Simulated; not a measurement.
# PbF2 (model cell, started as rutile): a soft mode frozen in, part 2 of 2

Aim: this structure of PbF2 (model cell, started as rutile) is to be tested for unstable modes, and one is followed downhill.

DFT PBEsol, scalar-relativistic, plane waves, PAW.

So far. Step 4 (The mode frozen in, largest atomic shift 0.32 Å): The run ends at a pressure of -0.64 GPa, with forces up to 0.13 eV/Å. Step 5 (Energy along the mode, all amplitudes (two of the runs …): The lowest of the steps tried is at 0.32 Å, 4.04 meV/atom below the parent; the bottom of the well need not coincide with a step.

The structure was built from a prototype and need not be the compound's stable phase.

### 6. Relaxation from the frozen mode

Starting from the lowest point found, all atoms and the cell are let go, so that strain and other modes of the same symmetry can join in.

input.yaml

```yaml
crystal:
  lattice:
    - [5.5955789177, 0.0, 0.0]
    - [0.0, 5.5955789177, 0.0]
    - [0.0, 0.0, 7.7761009538]
  atoms:
    - { symbol: Pb, position: [0.0079427055, -0.0079427055, 0.0] }
    - { symbol: Pb, position: [-0.0079427055, 0.0079427055, 0.5] }
    - { symbol: Pb, position: [0.5079427055, 0.5079427055, 0.25] }
    - { symbol: Pb, position: [0.4920572945, 0.4920572945, 0.75] }
    - { symbol: F, position: [0.2846582925, 0.3308032295, 0.0337959966] }
    - { symbol: F, position: [0.3308032295, 0.2846582925, 0.4662040034] }
    - { symbol: F, position: [0.6691967705, 0.7153417075, -0.0337959966] }
    - { symbol: F, position: [0.7153417075, 0.6691967705, 0.5337959966] }
    - { symbol: F, position: [0.7846582925, 0.1691967705, 0.2162040034] }
    - { symbol: F, position: [0.8308032295, 0.2153417075, 0.7837959966] }
    - { symbol: F, position: [0.1691967705, 0.7846582925, 0.2837959966] }
    - { symbol: F, position: [0.2153417075, 0.8308032295, 0.7162040034] }
kpoints:
  mp_grid: { grid: [4, 4, 4] }
hamiltonian:
  xc: pbesol
scf:
  occupations: { method: fixed }
output:
  forces: true
  stress: true
  eigenvalues: true
relax:
  adjacent_minimum: "off"
  f_tol: 0.002
  max_steps: 120
  cell: { stress_tol: 0.03 }
```

The run is started by

```sh
$ dft run input.yaml --threads 8 --pin off --max-ram 14336MiB --backend cpu --events-out ev --progress --plain --runs-dir out
```

Numbers of over 12 decimals in the logs are rounded to 6 here.

The program printed:

```text
[...]
Crystal: 12 atoms, lattice volume = 243.474 Å³
Basis set: ecut = 420 eV, 4773 PW (Γ), exchange–correlation on 80×80×108 points (8 copies of the dense FFT grid, shifted against one another)
Bands: 68, of which v1, the nominal top of the filled ones, is band 56 counted from 1 (55 counted from 0)
Symmetry: 8 space group operations
[...]
k-points: 18 of 64
[...]
SCF iter   1: F=—  HF=-53428.167660 eV  |F-HF|=—  |Δ(HF+E_count)|=         —  Δρ=1.23e-2  dr2=2.46e-1  ethr=1.77e-3  ⟨swp⟩=5.0  Hψ=3951  notcnv=0  defer=165
[...]
SCF iter   7: F=-53428.110155 eV  HF=-53428.110155 eV  |F-HF|=2.28e-8  |Δ(HF+E_count)|=   7.87e-7  Δρ=2.71e-6  dr2=2.07e-8  ethr=8.93e-11  ⟨swp⟩=12.4  Hψ=7134  notcnv=0
SCF 1 converged in 7 iterations: F = -53428.110155 eV  dr2 = 2.07e-8
[...]
relax step   1: F+E_penalty+E_count = -53428.11015492 eV  Δ(F+E_penalty+E_count) = +0.000e0 eV  max|allowed force component| = 9.002e-2 eV/Å  Δτ_max = 0.0000 Å  P = -0.641 GPa  Ω = 243.474 Å³  (7 SCF iters, dr2 threshold 1.00e-7 eV, accepted)
Crystal: 12 atoms, lattice volume = 234.757 Å³
Basis set: ecut = 420 eV, 4559 PW (Γ), exchange–correlation on 80×80×108 points (8 copies of the dense FFT grid, shifted against one another)
[...]
iter 1 solved again at ethr=1.14e-4 eV; its pass at ethr=3.10e-3 eV (dr2=1.27e-1 eV) is discarded
[...]
SCF iter   7: F=-53428.195446 eV  HF=-53428.195446 eV  |F-HF|=1.04e-7  |Δ(HF+E_count)|=   3.05e-6  Δρ=4.10e-6  dr2=5.04e-8  ethr=1.07e-9  ⟨swp⟩=11.2  Hψ=6604  notcnv=0
SCF 2 converged in 7 iterations: F = -53428.195446 eV  dr2 = 5.04e-8
[...]
relax step   2: F+E_penalty+E_count = -53428.19544593 eV  Δ(F+E_penalty+E_count) = -8.529e-2 eV  max|allowed force component| = 9.040e-2 eV/Å  Δτ_max = 0.0669 Å  P = +0.299 GPa  Ω = 234.757 Å³  energy of the carried Pulay correction = +2.401e-2 eV  (7 SCF iters, dr2 threshold 1.20e-6 eV, accepted)
Crystal: 12 atoms, lattice volume = 223.318 Å³
Basis set: ecut = 420 eV, 4315 PW (Γ), exchange–correlation on 80×80×108 points (8 copies of the dense FFT grid, shifted against one another)
[...]
SCF iter   7: F=-53428.272340 eV  HF=-53428.272340 eV  |F-HF|=2.39e-7  |Δ(HF+E_count)|=   7.55e-6  Δρ=7.47e-6  dr2=1.56e-7  ethr=8.85e-10  ⟨swp⟩=12.2  Hψ=7361  notcnv=0
SCF 3 converged in 7 iterations: F = -53428.272340 eV  dr2 = 1.56e-7
[...]
relax step   3: F+E_penalty+E_count = -53428.27234000 eV  Δ(F+E_penalty+E_count) = -7.689e-2 eV  max|allowed force component| = 1.245e-1 eV/Å  Δτ_max = 0.1951 Å  P = -1.033 GPa  Ω = 223.318 Å³  energy of the carried Pulay correction = +5.688e-2 eV  (7 SCF iters, dr2 threshold 9.91e-7 eV, accepted)
[... from here on, the SCF cycles and remarks between the steps are left out ...]
relax step   4: F+E_penalty+E_count = -53428.28708628 eV  Δ(F+E_penalty+E_count) = -1.475e-2 eV  max|allowed force component| = 4.731e-2 eV/Å  Δτ_max = 0.0393 Å  P = +0.100 GPa  Ω = 222.241 Å³  energy of the carried Pulay correction = +6.006e-2 eV  (6 SCF iters, dr2 threshold 1.20e-6 eV, accepted)
relax step   5: F+E_penalty+E_count = -53428.29591720 eV  Δ(F+E_penalty+E_count) = -8.831e-3 eV  max|allowed force component| = 2.516e-2 eV/Å  Δτ_max = 0.0363 Å  P = -0.077 GPa  Ω = 221.562 Å³  energy of the carried Pulay correction = +6.207e-2 eV  (7 SCF iters, dr2 threshold 1.40e-7 eV, accepted)
relax step   6: F+E_penalty+E_count = -53428.30008223 eV  Δ(F+E_penalty+E_count) = -4.165e-3 eV  max|allowed force component| = 3.448e-3 eV/Å  Δτ_max = 0.0221 Å  P = +0.031 GPa  Ω = 220.942 Å³  energy of the carried Pulay correction = +6.391e-2 eV  (6 SCF iters, dr2 threshold 7.42e-8 eV, accepted)
relax step   7: F+E_penalty+E_count = -53428.30112355 eV  Δ(F+E_penalty+E_count) = -1.041e-3 eV  max|allowed force component| = 1.960e-3 eV/Å  Δτ_max = 0.0057 Å  P = -0.009 GPa  Ω = 220.615 Å³  energy of the carried Pulay correction = +6.488e-2 eV  (6 SCF iters, dr2 threshold 7.50e-9 eV, accepted)
relax step   8: F+E_penalty+E_count = -53428.27682509 eV  Δ(F+E_penalty+E_count) = +2.430e-2 eV  max|allowed force component| = 1.869e-3 eV/Å  Δτ_max = 0.0000 Å  P = -0.281 GPa  Ω = 220.615 Å³  stress off target by 3.92e-1 GPa  SCF on the basis re-selected at this cell (its energy is not comparable with the rows above)  (7 SCF iters)
relax step   9: F+E_penalty+E_count = -53428.29973600 eV  Δ(F+E_penalty+E_count) = -2.291e-2 eV  max|allowed force component| = 7.524e-3 eV/Å  Δτ_max = 0.0474 Å  P = +0.237 GPa  Ω = 214.042 Å³  energy of the carried Pulay correction = +1.932e-2 eV  (7 SCF iters, dr2 threshold 3.84e-7 eV, accepted)
relax step  10: F+E_penalty+E_count = -53428.29416532 eV  Δ(F+E_penalty+E_count) = +5.571e-3 eV  max|allowed force component| = 2.457e-3 eV/Å  Δτ_max = 0.0205 Å  P = -0.005 GPa  Ω = 216.769 Å³  energy of the carried Pulay correction = +1.149e-2 eV  (6 SCF iters, dr2 threshold 1.54e-7 eV, accepted)
relax step  11: F+E_penalty+E_count = -53428.29455774 eV  Δ(F+E_penalty+E_count) = -3.924e-4 eV  max|allowed force component| = 2.086e-4 eV/Å  Δτ_max = 0.0016 Å  P = -0.002 GPa  Ω = 216.640 Å³  energy of the carried Pulay correction = +1.186e-2 eV  (6 SCF iters, dr2 threshold 3.77e-10 eV, accepted)
relax step  12: F+E_penalty+E_count = -53428.28473163 eV  Δ(F+E_penalty+E_count) = +9.826e-3 eV  max|allowed force component| = 2.665e-4 eV/Å  Δτ_max = 0.0000 Å  P = -0.073 GPa  Ω = 216.640 Å³  stress off target by 1.07e-1 GPa  SCF on the basis re-selected at this cell (its energy is not comparable with the rows above)  (6 SCF iters)
relax step  13: F+E_penalty+E_count = -53428.28845718 eV  Δ(F+E_penalty+E_count) = -3.726e-3 eV  max|allowed force component| = 3.471e-3 eV/Å  Δτ_max = 0.0085 Å  P = +0.019 GPa  Ω = 215.544 Å³  energy of the carried Pulay correction = +3.324e-3 eV  (6 SCF iters, dr2 threshold 2.88e-8 eV, accepted)
relax step  14: F+E_penalty+E_count = -53428.28832742 eV  Δ(F+E_penalty+E_count) = +1.298e-4 eV  max|allowed force component| = 1.224e-3 eV/Å  Δτ_max = 0.0018 Å  P = -0.007 GPa  Ω = 215.599 Å³  energy of the carried Pulay correction = +3.164e-3 eV  (6 SCF iters, dr2 threshold 2.35e-9 eV, accepted)
[...]
SCF iter   5: F=-53428.285431 eV  HF=-53428.285431 eV  |F-HF|=5.09e-11  |Δ(HF+E_count)|=  1.09e-10  Δρ=1.13e-7  dr2=2.99e-11  ethr=1.00e-12  ⟨swp⟩=12.3  Hψ=7021  notcnv=0
SCF 15 converged in 5 iterations: F = -53428.285431 eV  dr2 = 2.99e-11
relax step  15: F+E_penalty+E_count = -53428.28543122 eV  Δ(F+E_penalty+E_count) = +2.896e-3 eV  max|allowed force component| = 1.233e-3 eV/Å  Δτ_max = 0.0000 Å  P = -0.019 GPa  Ω = 215.599 Å³  stress off target by 2.80e-2 GPa  SCF on the basis re-selected at this cell (its energy is not comparable with the rows above)  (5 SCF iters)
[...]
SCF converged after 5 iterations
Free energy (F): -53428.285431 eV
[...]
Internal energy: -53428.285431 eV  (E = F + TS)
E sigma→0 (E₀):  -53428.285431 eV
Fermi energy:    4.336080 eV
[...]
--- Forces (eV/Å), atoms counted from 1 ---
  atom   1  Pb    -0.00123328     0.00123328    -0.00000000
  atom   2  Pb     0.00123328    -0.00123328     0.00000000
  atom   3  Pb    -0.00123328    -0.00123328     0.00000000
  atom   4  Pb     0.00123328     0.00123328     0.00000000
  atom   5  F      0.00037764     0.00027102     0.00031256
  atom   6  F      0.00027102     0.00037764    -0.00031256
  atom   7  F     -0.00027102    -0.00037764    -0.00031256
  atom   8  F     -0.00037764    -0.00027102     0.00031256
  atom   9  F      0.00037764    -0.00027102    -0.00031256
  atom  10  F      0.00027102    -0.00037764     0.00031256
  atom  11  F     -0.00027102     0.00037764     0.00031256
  atom  12  F     -0.00037764     0.00027102    -0.00031256
  max |Σ_I F_I| component: 5.42e-18 eV/Å
--- Stress (GPa, compression-positive) ---
       -0.028034      -0.000000       0.000000
       -0.000000      -0.028034      -0.000000
        0.000000      -0.000000      -0.002337
  P = ⅓ Tr σ = -0.0195 GPa (-0.195 kbar)
--- Band table (eV; the first three rows and the last of 18) ---
  k-point 0: bands = [... 52 lower, 2.9094, 4.0424, 4.0424, 4.2527, 9.5404, 9.5404, 10.2925, 10.2925, ... 8 higher]
  k-point 1: bands = [... 52 lower, 2.8705, 3.7693, 4.2066, 4.2747, 9.5188, 9.8498, 10.1842, 10.4343, ... 8 higher]
  k-point 2: bands = [... 52 lower, 3.3118, 3.3118, 4.2842, 4.2842, 9.8167, 9.8167, 10.3527, 10.3527, ... 8 higher]
  k-point 17: bands = [... 52 lower, 4.0731, 4.0731, 4.0731, 4.0731, 9.1603, 9.1603, 9.1603, 9.1603, ... 8 higher]
--- Relaxed structure (12 steps of the walk, 12 accepted, 3 SCFs on fresh bases) ---
  F+E_penalty+E_count = -53428.28543122 eV   max|allowed force component| = 1.233e-3 eV/Å   (the final SCF, on the basis selected at the relaxed cell)
  cell:  # Å, volume = 215.5988 Å³
    - [5.182278, 0, 0.0]
    - [0, 5.182278, 0]
    - [0.0, 0, 8.027953]
  atoms:
    - { symbol: Pb, position: [0.036344, -0.036344, -1.8590330877081839e-19] }
    - { symbol: Pb, position: [-0.036344, 0.036344, 0.5] }
    - { symbol: Pb, position: [0.536344, 0.536344, 0.25] }
    - { symbol: Pb, position: [0.463656, 0.463656, 0.75] }
    - { symbol: F, position: [0.264731, 0.361382, 0.048705] }
    - { symbol: F, position: [0.361382, 0.264731, 0.451295] }
    - { symbol: F, position: [0.638618, 0.735269, -0.048705] }
    - { symbol: F, position: [0.735269, 0.638618, 0.548705] }
    - { symbol: F, position: [0.764731, 0.138618, 0.201295] }
    - { symbol: F, position: [0.861382, 0.235269, 0.798705] }
    - { symbol: F, position: [0.138618, 0.764731, 0.298705] }
    - { symbol: F, position: [0.235269, 0.861382, 0.701295] }
```

Wall time 45 s (8 threads of Arm Neoverse V2, shared host); peak memory 1.1 GiB; 5.6 min of CPU time.

The steps of the relaxation:

```csv
step,energy less that of the first step (eV),largest force component (eV/Å),pressure (GPa),volume (Å³)
1,0.0000,0.0900,-0.64,243.47
2,-0.0853,0.0904,0.30,234.76
3,-0.1622,0.1245,-1.03,223.32
4,-0.1769,0.0473,0.10,222.24
5,-0.1858,0.0252,-0.08,221.56
6,-0.1899,0.0034,0.03,220.94
7,-0.1910,0.0020,-0.01,220.62
8*,-0.1667,0.0019,-0.28,220.62
9,-0.1896,0.0075,0.24,214.04
10,-0.1840,0.0025,-0.01,216.77
11,-0.1844,0.0002,0.00,216.64
12*,-0.1746,0.0003,-0.07,216.64
13,-0.1783,0.0035,0.02,215.54
14,-0.1782,0.0012,-0.01,215.60
15*,-0.1753,0.0012,-0.02,215.60
```

Relaxation steps marked * repeat the geometry before them on a plane-wave basis chosen anew for their cell, so energy and pressure can jump there.

Forces are held to the 8 operations that the run works with; a distortion that breaks them can't arise in this run.

```csv
"conventional cell, symmetrised",before,after,change
a (Å),5.596,5.182,-7.4 %
b (Å),5.596,5.182,-7.4 %
c (Å),7.776,8.028,+3.2 %
volume (Å³/atom),20.29,17.97,-11.4 %
```

The atoms that moved most (Å, as changes of fractional coordinates times the final cell):

```csv
atom,dx,dy,dz,length
F6,0.158,-0.103,-0.120,0.224
F11,-0.158,-0.103,0.120,0.224
F5,-0.103,0.158,0.120,0.224
F9,-0.103,-0.158,-0.120,0.224
F10,0.158,0.103,0.120,0.224
F12,0.103,0.158,-0.120,0.224
F7,-0.158,0.103,-0.120,0.224
F8,0.103,-0.158,0.120,0.224
```

The relaxed structure:

```xyz
12
Lattice="5.1823 0.0000 0.0000 0.0000 5.1823 0.0000 0.0000 0.0000 8.0280" Properties=species:S:1:pos:R:3 pbc="T T T"
Pb    0.1883   -0.1883    0.0000
Pb   -0.1883    0.1883    4.0140
Pb    2.7795    2.7795    2.0070
Pb    2.4028    2.4028    6.0210
F     1.3719    1.8728    0.3910
F     1.8728    1.3719    3.6230
F     3.3095    3.8104   -0.3910
F     3.8104    3.3095    4.4050
F     3.9631    0.7184    1.6160
F     4.4639    1.2192    6.4120
F     0.7184    3.9631    2.3980
F     1.2192    4.4639    5.6300
```

This step gave:

```yaml
pressure: -0.01947 GPa
gap_on_the_k_mesh: 4.141 eV
volume_per_atom: 17.97 Å³
```

The distorted start has space group P4_12_12; the relaxation ends in P4_12_12.

### 7. Results

```
unstable mode of the parent                                                      : q = (0, 0, -0.5), 60i cm⁻¹
depth at the lowest point sampled                                                : 4.04 meV/atom
largest atomic shift at that point                                               : 0.32 Å
space group reached (within 0.01 Å)                                              : P4_12_12
energy gained over the parent (first relaxation, on the mesh of the frozen mode) : 18.7 meV/atom
volume per atom, phase reached                                                   : 18.0 Å³
gap on the k-mesh, phase reached                                                 : 4.14 eV
```

What this shows: Along this mode the structure falls into P4_12_12, 18.7 meV/atom below the parent. At the parent's cell the well is 4.045 meV/atom deep on the steps tried, with its lowest point at a shift of 0.32 Å. Relaxing atoms and cell changes the gain by +14.61 meV/atom against the lowest step (energies at zero smearing). Most of the total comes from this relaxation. The modes of the phase reached were not computed on this path. Of the 3 patterns followed to their end from this parent, this one reaches the lowest energy. Each path keeps the symmetry of its pattern, so a lower phase may lie along a pattern not tried. The q mesh is too sparse to interpolate, so only the solved wavevectors are given. The program warns that the interpolation holds no quadrupole term, so branches close to Γ can be off in this crystal. The volume moved by more than a tenth on the k mesh of the start, so the energy gain is rough. Spin-orbit coupling is left out, which can matter for the heavy elements here. The starting cell was built on a prototype and not taken from a measurement, so the phase need not exist.

[Logs are printed without paths, hosts, clocks, repeated set-up lines and the standing remarks that a program may print on its own settings, such as how far it seeks lower states.]

[Hosts, paths, dates, database ids (printed as entryN), source tags and the programs' standing remarks are cut or masked in the printed files.]
